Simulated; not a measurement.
# Calculated records

```
1T-NiI2 monolayer in a perpendicular field
1.0
     3.90526    0.00000    0.00000
    -1.95263    3.38205    0.00000
     0.00000    0.00000   21.03321
I Ni
2 1
Direct
  0.66667 0.33333 0.42789
  0.33333 0.66667 0.57211
  0.00000 0.00000 0.50000
# method: plane-wave DFT, PBE-D3(BJ), built-in PAW (and 1 further level or step)
# program: unnamed code
# settings of one run: cutoff 420 eV, 12×12×1 k-mesh, smearing width 0.02585 eV, collinear spin, 1 layers, stack 1T-NiI2 monolayer, starting moments 0.22 1.26 0.22 μB
# cost: 4 runs, 4.9 min in all on 2 threads of Intel Xeon Platinum 8259CL at 2.50GHz (Skylake/Cascade Lake), shared host (the runs of this entry)
# notes: The run is spin-polarised, with a total moment of 2.00 μB a cell (absolute 2.09). The program’s warnings: stability check not made and xc potential rough in thin density. Semilocal functionals give gaps that are too small, and excitons are not included. Spin-orbit coupling is left out, which matters for the bands of elements this heavy.
# gap without field: 0.287 eV
# ionisation energy, upper face: 5.11 eV
# electron affinity, upper face: 4.82 eV
# equivalent conductor thickness, atoms held: 5.37 Å
```

```
1T-MnCl2 monolayer in a perpendicular field
1.0
     3.65786    0.00000    0.00000
    -1.82893    3.16780    0.00000
     0.00000    0.00000   20.80027
Cl Mn
2 1
Direct
  0.66667 0.33333 0.43269
  0.33333 0.66667 0.56731
  0.00000 0.00000 0.50000
# method: plane-wave DFT, PBE-D3(BJ), built-in PAW (and 1 further level or step)
# program: unnamed code
# settings of one run: cutoff 420 eV, 18×18×1 k-mesh, smearing width 0.02585 eV, collinear spin, 1 layers, stack 1T-MnCl2 monolayer, starting moments 0.12 4.37 0.12 μB
# cost: 4 runs, 3.1 min in all on 2 threads of Intel Xeon Platinum 8259CL at 2.50GHz (Skylake/Cascade Lake), shared host (the runs of this entry)
# notes: The run is spin-polarised, with a total moment of 5.00 μB a cell (absolute 5.00). The program’s warnings: stability check not made and xc potential rough in thin density. Semilocal functionals give gaps that are too small, and excitons are not included.
# gap without field: 1.70 eV
# ionisation energy, upper face: 6.27 eV
# electron affinity, upper face: 4.57 eV
# equivalent conductor thickness, atoms held: 4.01 Å
```

[Logs are printed without paths, hosts, clocks, repeated set-up lines and the standing remarks that a program may print on its own settings, such as how far it seeks lower states.]

[Hosts, paths, dates, database ids (printed as entryN), source tags and the programs' standing remarks are cut or masked in the printed files.]

[Maps of the electrostatic potential energy from the program leave out the sawtooth potential of an applied field or a dipole correction, so their vacuum need not be flat; planar profiles and work functions include it.]
